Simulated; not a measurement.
# BeSi (built on the sites of a database entry of BaSi): phonon inputs changed

Wanted: the effect of changed and faulty phonon settings on BeSi (built on the sites of a database entry of BaSi).

Main program and level: unnamed code; DFT PBEsol, scalar-relativistic, plane waves, PAW.

The structure was built from a prototype and need not be the compound's stable phase.

### Step 1. Starting point

It takes space group Cmcm (No. 63, orthorhombic). Conventional cell: a = 3.355 Å, b = 8.007 Å, c = 3.413 Å, α = 90.00°, β = 90.00°, γ = 90.00°. Be has 2 Be at 2.12 Å and 7 Si at 2.30 to 2.44 Å nearest. Nearest to Si lie 7 Be at 2.30 to 2.44 Å. Farther neighbours are not listed.

### Step 2. Modes at Γ

The cell comes from relaxations at this level that are not shown. The zone centre comes first: it holds the modes that light can see, as far as symmetry allows. No field response is asked, since the mesh shows no gap.

File input.yaml:

```yaml
crystal:
  lattice:
    - [1.6777020349, -4.0037185902, 0.0]
    - [1.6777020349, 4.0037185902, 0.0]
    - [0.0, 0.0, 3.4132788551]
  atoms:
    - { symbol: Be, position: [0.9219348667, 0.0780651333, 0.25] }
    - { symbol: Be, position: [0.0780651333, 0.9219348667, 0.75] }
    - { symbol: Si, position: [0.6346908831, 0.3653091169, 0.25] }
    - { symbol: Si, position: [0.3653091169, 0.6346908831, 0.75] }
kpoints:
  mp_grid: { grid: [12, 12, 12] }
hamiltonian:
  xc: pbesol
scf:
  occupations: { method: methfessel_paxton, width: 0.15 }
output:
  eigenvalues: true
phonons:
  method: dfpt
```

Launch:

```console
$ dft run input.yaml --threads 8 --pin off --max-ram 14336MiB --backend cpu --events-out ev --progress --plain --runs-dir out
```

Numbers of over 12 decimals in the logs are rounded to 6 here.

Log:

```text
zone centre: on kpoints.mp_grid the ground state, and the responses unless they are solved on pairs of k-points, stand on 301 of the mesh's 1728 k-points, reduced under 4 symmetry operations, with k and −k counted as one. Each operation leaves every solved displacement unchanged or reverses it
Engine: dft, aarch64-unknown-linux-gnu
Pseudopotentials: kind: paw
Pseudopotential: Be, paw, valence charge 2, recommended cutoff 420 eV (normal), Be.paw
Pseudopotential: Si, paw, valence charge 4, recommended cutoff 420 eV (normal), Si.paw
Functional definition: PBEsol
  exchange = pbesol_x
  correlation = pbesol_c
Crystal: 4 atoms, lattice volume = 45.854 Å³
Basis set: ecut = 420 eV, 915 PW (Γ), exchange–correlation on 60×60×48 points (8 copies of the dense FFT grid, shifted against one another)
Bands: 10, of which v1, the nominal top of the filled ones, is band 6 counted from 1 (5 counted from 0)
Symmetry: 8 space group operations
k-points: 301 of 1728 (irreducible under 4 space group operations, time reversal used)
Non-local potential: Be, projectors of the file, l = 0: 2, l = 1: 2, l = 2: 1
Non-local potential: Si, projectors of the file, l = 0: 2, l = 1: 2, l = 2: 2
PAW form: soft (Blöchl's): semilocal exchange-correlation on the pseudo side does not see the compensation charge
PAW frozen core: Be, regenerated for the run's functional, and the local potential with it (the file was generated under x = pbe(κ = 0.804, μ = 0.219515), c = pbe(β = 0.066725))
PAW frozen core: Si, regenerated for the run's functional, and the local potential with it (the file was generated under x = pbe(κ = 0.804, μ = 0.219515), c = pbe(β = 0.066725))
PAW one-centre angular grid: Be, 110 points (default); XC on 64 Gauss nodes
PAW one-centre angular grid: Si, 110 points (default); XC on 64 Gauss nodes
Initial density: superposition of atomic densities (neutral atoms: chi_scale 0, normalization atom), corrected by the library's trained network
Initial wavefunctions: pseudopotential atomic-orbital guess
Functional: x = pbesol(κ = 0.804, μ = 0.123457), c = pbesol(β = 0.046)
SCF iter   1: F=—  HF=-1422.593591 eV  |F-HF|=—  |Δ(HF+E_count)|=         —  Δρ=2.51e-3  dr2=3.29e-3  ethr=1.77e-3  ⟨swp⟩=5.0  Hψ=21776  notcnv=0
preconditioner: auto → none  [metal: Δε(μ)=0.037 eV  Ē_g=8.384 eV  σ=0.150 eV  W_gap=0.20  n_scr=8 (ndim 8)  ℏωp=19.0 eV  f_vac=0.000  D(μ)=1.02/eV (n_scr^D=4)  sad-step TF]
SCF iter   2: F=—  HF=-1422.592955 eV  |F-HF|=—  |Δ(HF+E_count)|=   6.36e-4  S|Δr|=    0.00e0  Δρ=1.54e-3  dr2=1.27e-3  ethr=2.74e-5  ⟨swp⟩=1.1  Hψ=5560  notcnv=0
SCF iter   3: F=—  HF=-1422.592567 eV  |F-HF|=—  |Δ(HF+E_count)|=   3.87e-4  S|Δr|=    0.00e0  Δρ=3.56e-4  dr2=1.14e-4  ethr=1.06e-5  ⟨swp⟩=2.6  Hψ=4819  notcnv=0
SCF iter   4: F=—  HF=-1422.592528 eV  |F-HF|=—  |Δ(HF+E_count)|=   3.92e-5  S|Δr|=    0.00e0  Δρ=1.11e-4  dr2=6.31e-6  ethr=9.48e-7  ⟨swp⟩=2.5  Hψ=4793  notcnv=0
SCF iter   5: F=—  HF=-1422.592527 eV  |F-HF|=—  |Δ(HF+E_count)|=   1.15e-6  S|Δr|=    0.00e0  Δρ=3.78e-5  dr2=1.39e-6  ethr=5.26e-8  ⟨swp⟩=2.1  Hψ=4725  notcnv=0
SCF iter   6: F=—  HF=-1422.592527 eV  |F-HF|=—  |Δ(HF+E_count)|=   5.46e-7  S|Δr|=    0.00e0  Δρ=1.95e-5  dr2=2.86e-7  ethr=1.16e-8  ⟨swp⟩=2.6  Hψ=4535  notcnv=0
SCF iter   7: F=—  HF=-1422.592527 eV  |F-HF|=—  |Δ(HF+E_count)|=   1.01e-7  S|Δr|=    0.00e0  Δρ=3.07e-6  dr2=6.14e-9  ethr=2.38e-9  ⟨swp⟩=2.6  Hψ=4833  notcnv=0
SCF iter   8: F=-1422.592527 eV  HF=-1422.592527 eV  |F-HF|=3.18e-12  |Δ(HF+E_count)|=   1.95e-9  S|Δr|=    0.00e0  Δρ=1.19e-7  dr2=5.87e-12  ethr=1.00e-12  ⟨swp⟩=5.2  Hψ=15967  notcnv=0
SCF 1 converged in 8 iterations: F = -1422.592527 eV  dr2 = 5.87e-12
  greatest PAW one-centre occupation: 0.660 electrons in one spin orbital (limit 2), on the Si atom at site 3 (counted from 0), in its partial waves of l = 0
DFPT response loops at Γ: preconditioner auto → Kerker (q_TF=auto, 2.182 Å⁻¹) (partly filled bands, converged f_vac=0.000); β = 1.00, the filter's whole step (`scf.mixing.beta` (0.50) is not read by the response loops under this deck's `scf.mixing.preconditioner`; to damp them name `kerker` or `kerker_dos`, under which they read `scf.mixing.beta`, and type it under 1.00, their step now; both keys bind the ground state too); Broyden in place of MSR1
SCF converged after 8 iterations
Stability not checked: this state was not tested for a lower state beside it, because cold or Methfessel-Paxton smearing, or corrected tetrahedra, fill the levels in a way that the test cannot read (fill_not_monotonic; see scf.lower_state_search)
Free energy (F): -1422.592527 eV
Harris-Foulkes:  -1422.592527 eV  (|F-HF|=3.18e-12)
Internal energy: -1422.592701 eV  (E = F + TS)
E sigma→0 (E₀):  -1422.592571 eV
Entropy (-TS):   0.000174 eV (0.043 meV/atom)
Fermi energy:    9.451367 eV
Step filling:    the computed levels leave a gap of 0.0273 eV = 0.2 smearing widths at the electron count; against every level under it full and every level over it empty, smearing changes F+E_penalty+E_count by +0.229 meV and its σ→0 estimate by +0.186 meV
--- Per-component energies (eV) ---
  E_band       = 47.398205
  E_kinetic    = 124.114537
  E_local      = 1.988394  (includes V_loc(G=0)·N_el)
  E_nonlocal   = 60.126164
  E_hartree    = 2.813056
  E_xc         = -150.401735
  E_vxc        = -137.561889  (∫ρ·V_xc dr)
  E_paw        = -1111.505639  (= ΣΔE_a)
  E_vpaw       = -6.895126  (= ΣTr[D̂ρ^β])
  E_aug_tail   = 0.000013  (compensation charges beyond the density's cutoff)
  E_ewald      = -349.809674
  E_core_change = 0.082184  (= ΣΔE_core)
  E_smearing   = 0.000174  (= −TS)
  E_closure    = 0.000000  (closes the sum)
  Σ components = -1422.592527   (vs F -1422.592527, Δ=0.00e0)
--- Band table (eV; the first three rows and the last of 301) ---
  k-point 0: bands = ["-3.9274", "3.9456", "4.5801", "6.1414", "7.8428", "9.5301", "9.7180", "11.2015", "11.8801", "13.9812"]
  k-point 1: bands = ["-3.8481", "4.0206", "4.3297", "5.8380", "7.9260", "9.7985", "9.9341", "11.4765", "11.7867", "13.7574"]
  k-point 2: bands = ["-3.6105", "3.4273", "4.2445", "5.7081", "8.1754", "10.0397", "10.0434", "11.4119", "12.6873", "13.3986"]
  k-point 300: bands = ["0.0899", "0.0899", "2.1282", "2.1282", "9.4616", "9.4616", "12.1653", "12.1653", "16.7321", "16.7321"]
--- Phonons (Γ-DFPT): 6 representative perturbations + reference, on 301 of 1728 k-points (Σ response iterations 18) ---
  k mesh reduced under 4 symmetry operations, with k and −k counted as one. Each operation leaves every solved displacement unchanged or reverses it
  ASR residual: 7.623e-5 → 0.000e0 eV/Å²; symmetrization residual: 1.268e-7 eV/Å²
  ASR residual per site (eV/Å²): 7.62e-5 7.62e-5 3.34e-5 3.34e-5
  Γ frequencies (cm⁻¹): 0.00 0.00 0.00 184.81 186.63 236.95 320.99 388.17 422.96 453.80 577.81 597.64
  non-analytic LO–TO correction: not included (Born effective charges unavailable; polar crystals: no LO–TO splitting at Γ)
```

Elapsed: 12 s, on 8 threads of Arm Neoverse V1, shared host; peak memory 0.81 GiB.

Reading the cycles: dr2 is the Hartree energy of the density residual (eV), the measure of convergence; HF is the Harris–Foulkes estimate of the energy, which meets the free energy F at convergence.

Numbers from this step:

| Item | Value |
| --- | --- |
| volume per atom | 11.46 Å³ |
| gap on the k-mesh | 0 eV |
| sum-rule residual before enforcement | 7.62e-5 eV/Å² |
| point group | mmm |
| highest optical mode at the zone centre (no LO-TO term) | 597.6 cm⁻¹ |
| lowest optical zone-centre mode | 184.8 cm⁻¹ |

Patterns of degenerate modes are one choice out of their space. Modes at Γ, with each element's share of the kinetic energy:

```
mode  frequency (cm⁻¹)  symmetry  Be %  Si %
   1               0.0  acoustic    24    76
   2               0.0  acoustic    24    76
   3               0.0  acoustic    24    76
   4             184.8       B3g     2    98
   5             186.6       B1g     1    99
   6             236.9        Ag     9    91
   7             321.0       B1u    76    24
   8             388.2       B1g    99     1
   9             423.0       B3u    76    24
  10             453.8       B2u    76    24
  11             577.8       B3g    98     2
  12             597.6        Ag    91     9
```

Displacements in mode 4 (184.8 cm⁻¹), the largest set to 1:
```
Be1  0.00  0.00  0.25
Be2  0.00  0.00 -0.25
Si3  0.00  0.00 -1.00
Si4  0.00  0.00  1.00
```

Displacements in mode 6 (236.9 cm⁻¹), the largest set to 1:
```
Be1  0.00  0.54  0.00
Be2  0.00 -0.54  0.00
Si3  0.00  1.00  0.00
Si4  0.00 -1.00  0.00
```

Before it was imposed, the acoustic sum rule was missed by 7.6e-5 eV/Å². Small misses are needed for a sound result but don't prove that mesh and cutoff are converged. The lowest optical mode is real, 185 cm⁻¹.

### Step 3. The dispersion

Stability and thermal properties need the whole zone. Linear response on a 4×4×4 q mesh gives force constants as far as a supercell of that size would.

input.yaml: that of step 2 with these lines changed.

```diff
@@ -20 +20,10 @@
   method: dfpt
+  qmesh: [4, 4, 4]
+  temperatures: { t_max: 1000, t_step: 50 }
+  qpath:
+    path:
+      - [[0.0, 0.0, 0.0], [-0.5, 0.5, 0.0], [-0.29389778, 0.70610222, 0.0]]
+      - [[0.29389778, 0.29389778, 0.0], [0.0, 0.0, 0.0], [0.0, 0.0, 0.5], [0.29389778, 0.29389778, 0.5]]
+      - [[-0.29389778, 0.70610222, 0.5], [-0.5, 0.5, 0.5], [-0.5, 0.5, 0.0]]
+      - [[0.0, 0.0, 0.0], [0.0, 0.5, 0.0], [0.0, 0.5, 0.5], [0.0, 0.0, 0.5], [-0.5, 0.5, 0.5]]
+    npoints: 10
```

Log:

```text
Warning: phonons: the dynamical matrix that this run interpolates holds no multipole term above the dipole-dipole one, and a site of this crystal is no centre of inversion, so its interpolated transverse optical and acoustic branches and sound speeds can stay off near Gamma, and the density of states and the thermodynamics with them. What a run solves at a wave vector of phonons.qpoints, Gamma apart, where the deck admits one, is free of this, and under fd what a larger phonons.supercell samples
[...]
Crystal: 4 atoms, lattice volume = 45.854 Å³
Basis set: ecut = 420 eV, 915 PW (Γ), exchange–correlation on 60×60×48 points (8 copies of the dense FFT grid, shifted against one another)
Bands: 10, of which v1, the nominal top of the filled ones, is band 6 counted from 1 (5 counted from 0)
Symmetry: 8 space group operations
k-points: 301 of 1728
[...]
SCF iter   1: F=—  HF=-1422.593591 eV  |F-HF|=—  |Δ(HF+E_count)|=         —  Δρ=2.51e-3  dr2=3.29e-3  ethr=1.77e-3  ⟨swp⟩=5.0  Hψ=21776  notcnv=0
[...]
SCF iter   8: F=-1422.592527 eV  HF=-1422.592527 eV  |F-HF|=3.18e-12  |Δ(HF+E_count)|=   1.95e-9  S|Δr|=    0.00e0  Δρ=1.19e-7  dr2=5.87e-12  ethr=1.00e-12  ⟨swp⟩=5.2  Hψ=15967  notcnv=0
SCF 1 converged in 8 iterations: F = -1422.592527 eV  dr2 = 5.87e-12
[...]
iter 1 solved again at ethr=7.74e-8 eV; its pass at ethr=3.10e-3 eV (dr2=9.29e-6 eV) is discarded
SCF iter   1: F=—  HF=-1422.592527 eV  |F-HF|=—  |Δ(HF+E_count)|=         —  Δρ=1.21e-7  dr2=4.58e-12  ethr=7.74e-8  ⟨swp⟩=3.2  Hψ=31155  notcnv=0
eigensolver tolerance schedule: the retry pair's looser diagonalisation over-reported the residual by 2029699.48 of it (diagonalisation noise at an unbounded share of the residual, at the tolerance the schedule requests for it); recorded, not acted on — ethr = c·dr2/N_el stays at c = 1.0e-1
[...]
SCF iter   2: F=—  HF=-1422.592527 eV  |F-HF|=—  |Δ(HF+E_count)|=   3.27e-7  S|Δr|=    0.00e0  Δρ=8.70e-8  dr2=4.70e-12  ethr=1.00e-12  ⟨swp⟩=5.3  Hψ=13303  notcnv=0
SCF iter   3: F=-1422.592527 eV  HF=-1422.592527 eV  |F-HF|=6.82e-13  |Δ(HF+E_count)|=  1.59e-12  S|Δr|=    0.00e0  Δρ=3.68e-8  dr2=3.98e-13  ethr=1.00e-12  ⟨swp⟩=1.0  Hψ=7266  notcnv=0
SCF 2 converged in 3 iterations: F = -1422.592527 eV  dr2 = 3.98e-13
phonons: the bands overlap, so this run is a metal and interpolates without the dipole-dipole term. If the crystal is really an insulator or semiconductor, its LO-TO splitting is missing
NSCF: frozen V_eff on 301 k-points
[...]
DFPT response loops at q = (0, 0, 0) (fractional): preconditioner auto → Kerker (q_TF=auto, 2.182 Å⁻¹) (partly filled bands, converged f_vac=0.000); β = 1.00, the filter's whole step (`scf.mixing.beta` (0.50) is not read by the response loops under this deck's `scf.mixing.preconditioner`; to damp them name `kerker` or `kerker_dos`, under which they read `scf.mixing.beta`, and type it under 1.00, their step now; both keys bind the ground state too); Broyden in place of MSR1
[...]
SCF converged after 8 iterations
[...]
Free energy (F): -1422.592527 eV
[...]
Internal energy: -1422.592701 eV  (E = F + TS)
E sigma→0 (E₀):  -1422.592571 eV
Entropy (-TS):   0.000174 eV (0.043 meV/atom)
Fermi energy:    9.451367 eV
[...]
--- Band table (eV; the first three rows and the last of 301) ---
[...]
--- Phonons (Γ-DFPT): 6 representative perturbations + reference (Σ response iterations 18) ---
  ASR residual: 7.619e-5 → 0.000e0 eV/Å²; symmetrization residual: 1.472e-7 eV/Å²
  ASR residual per site (eV/Å²): 7.62e-5 7.62e-5 3.34e-5 3.34e-5
[...]
--- Phonons (arbitrary-q DFPT): 21 irreducible q on the 4×4×4 mesh ---
  q = [0.0000, 0.0000, 0.0000] (star 1, of the zone-centre solve; hermiticity 3.65e-8, symmetrization 2.84e-15): -0.00 -0.00 0.00 184.81 186.63 236.95 320.99 388.17 422.96 453.80 577.81 597.64
  q = [0.0000, 0.0000, 0.2500] (star 2, 6 solved perturbations on 516 of 1728 k-point pairs; hermiticity 2.01e-8, symmetrization 9.46e-12): 69.49 96.18 150.96 184.61 210.07 217.72 362.04 382.81 423.22 448.73 592.70 596.72
[...]
sum rule: each row above includes the acoustic sum rule's correction from the zone centre's row sums; it moved no ω² by more than (1.52 cm⁻¹)²
  mesh force constants: q→R imaginary residual 8.47e-19; ASR residual 7.619e-5 → 0.000e0 eV/Å²; symmetrization residual 7.105e-15 eV/Å²
  interpolated dispersion: 114 rows × 12 modes
  density of states and harmonic sums: on the 20×20×20 q-mesh, interpolated from the force constants of a 4×4×4 supercell (no non-analytic term)
  largest difference from the sums on the solved wave vectors: F 7.99e-3 eV, S 1.20e-5 and C_V 3.99e-6 eV/K
  zero-point energy: 0.237208 eV/cell   skipped modes (ω ≤ 0): 4, of them read as no rigid motion or as one in doubt: 1 (2.500e-4 modes/cell left out, lowest -6.50 cm⁻¹)   left out of the sums: 5.21e-5 of the cell's modes: C_V's classical limit lies that fraction below 3 k_B per atom; for a crystal, a wire or a layer, F and S can be off by more, and a phonons.interpolated_qmesh denser along its periods is the remedy for the sampling
```

Run time: 7.7 min. Hardware: 8 threads; peak memory 2.1 GiB; 58 min of CPU time.

Numbers from this step:

* lowest frequency on the path: -6.495 cm⁻¹
* highest frequency on the path or at a solved wavevector: 621.2 cm⁻¹
* lowest mode on the q mesh (acoustic modes at Γ apart): 42.16 cm⁻¹

Frequencies (cm⁻¹) solved at each irreducible wavevector; negative means imaginary. Frequencies by wavevector, by row:

```
q in reciprocal lattice units  star  mode 1  mode 2  mode 3  mode 4  mode 10  mode 11  mode 12
                        0 0 0     1       0       0       0   184.8    453.8    577.8    597.6
                     0 0 0.25     2    69.5    96.2     151   184.6    448.7    592.7    596.7
                     0 0 -0.5     1   146.9   146.9   168.4   168.4    434.6    598.2    598.2
                     0 0.25 0     4      96      96   173.1   198.2    459.9    576.9    601.1
                  0 0.25 0.25     8   104.4     138   161.2   194.6      448    573.9    607.1
                  0 0.25 -0.5     4   148.9   148.9   180.3   180.3    433.2    598.1    598.1
                     0 -0.5 0     2   119.1   120.2   191.6   201.5    469.7    556.7    603.4
                  0 -0.5 0.25     4    95.5   150.9     175   203.8    461.5    564.7    621.2
                  0 -0.5 -0.5     2   143.1   143.1   167.4   167.4    425.5    598.8    598.8
                  0.25 0.25 0     2   112.7   123.2   154.8   221.1    464.5    556.4    605.8
               0.25 0.25 0.25     4   126.8   147.3     172   193.7    444.9    565.2      618
               0.25 0.25 -0.5     2   138.9   138.9   145.3   145.3    415.5    595.2    595.2
                  0.25 -0.5 0     4    93.5   136.7   189.2   217.1    462.9    536.8    590.6
               0.25 -0.5 0.25     8   147.2   159.5   180.8   196.5    438.1    554.4    610.3
               0.25 -0.5 -0.5     4   165.1   165.1   179.4   179.4    415.7    603.7    603.7
                 0.25 -0.25 0     2    42.2    52.2   177.4     183      437    563.2    576.8
              0.25 -0.25 0.25     4    81.3   115.2   180.3   187.9    434.4    562.5    605.3
              0.25 -0.25 -0.5     2   130.9   130.9   145.8   145.8    395.4    601.1    601.1
                  -0.5 -0.5 0     1    56.2      61   202.4   205.2    412.1    517.4    568.1
               -0.5 -0.5 0.25     2    67.2   156.5   198.2   198.6    398.8    551.3      598
               -0.5 -0.5 -0.5     1   111.5   111.5   163.8   163.8      390    598.1    598.1
```

Symmetry leaves 21 wavevectors to solve. The lowest mode among them, the acoustic zeros apart, lies at q = (0.25, -0.25, 0) and is real, 42.2 cm⁻¹. Between them the interpolated path dips to 6i cm⁻¹.

[end of part 1 of 2]

[Logs are printed without paths, hosts, clocks, repeated set-up lines and the standing remarks that a program may print on its own settings, such as how far it seeks lower states.]

[Hosts, paths, dates, database ids (printed as entryN), source tags and the programs' standing remarks are cut or masked in the printed files.]
